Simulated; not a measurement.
# 1T-SbTeI monolayer: dipole of the cell against applied field, fitted and tested on a withheld row

System: 1T-SbTeI monolayer, 1 I, 1 Sb and 1 Te in the cell. Cell as run: a = 4.240, b = 4.240, c = 21.746 Å, angles 90.0, 90.0, 120.0°, 3 atoms. From the study “1T-SbTeI monolayer in a perpendicular field”.

Method: plane-wave DFT, PBE-D3(BJ), built-in PAW; response to a field along the normal, atoms held. Semilocal functionals give gaps that are too small, and excitons are not included. The field series itself is without spin-orbit coupling.

Computed values, one withheld:

| applied field (V/Å) | dipole of the cell (e·Å) |
| --- | --- |
| -0.3 | -0.1190 |
| -0.1 | -0.0135 |
| 0 | 0.0392 |
| 0.1 | ? |
| 0.5 | 0.3023 |

Q: Choose a law, fit it, and give the withheld dipole of the cell (applied field = 0.1 V/Å).

**Law.** In a weak field the induced dipole is proportional to the field, so the points should lie on a straight line whose intercept is the permanent dipole. In symbols, p = c0 + c1 F, with dipole of the cell in e·Å.

**Fit.** Least squares on 4 rows: the means are 0.025 for F and 0.05225 for the value; the sums about the means are Sxx = 0.3475 and Sxy = 0.182975. So c1 = Sxy/Sxx = 0.526547 and c0 = 0.05225 − c1 × 0.025 = 0.039086.

| applied field (V/Å) | computed | fit | computed − fit |
| --- | --- | --- | --- |
| -0.3 | -0.1190 | -0.11888 | -0.00012 |
| -0.1 | -0.0135 | -0.01357 | 0.00007 |
| 0 | 0.0392 | 0.03909 | 0.00011 |
| 0.5 | 0.3023 | 0.30236 | -0.00006 |

The slope, 0.527 e Å²/V, is the response of the cell; times 14.40 eV Å it is a polarisability volume α of 7.58 Å³. Over the cell's area of 15.57 Å², 4πα/A = 6.12 Å, which in a slab model is d (1 − 1/ε).

**Prediction.** At applied field = 0.1 V/Å the law predicts 0.09174 e·Å. The computed value is 0.0918 e·Å, within one unit of its last digit of the prediction. The row lies between fitted rows, so this is an interpolation. The miss is of the size of the rounding of the printed values.

Wall times in the study that this comes from, which may hold more runs than are used here (PBE-D3(BJ), SbTeI, 3 atoms, k-mesh 12×12×1, cutoff 420 eV), all on 4 threads of Arm Neoverse V1, shared host:

| run | runs | wall time |
| --- | --- | --- |
| SCF, bands and DOS | 2 | 17 to 18 s each |
| SCF and bands | 3 | 13 to 14 s each |

[Hosts, paths, dates, database ids (printed as entryN), source tags and the programs' standing remarks are cut or masked in the printed files.]

[Maps of the electrostatic potential energy from the program leave out the sawtooth potential of an applied field or a dipole correction, so their vacuum need not be flat; planar profiles and work functions include it.]
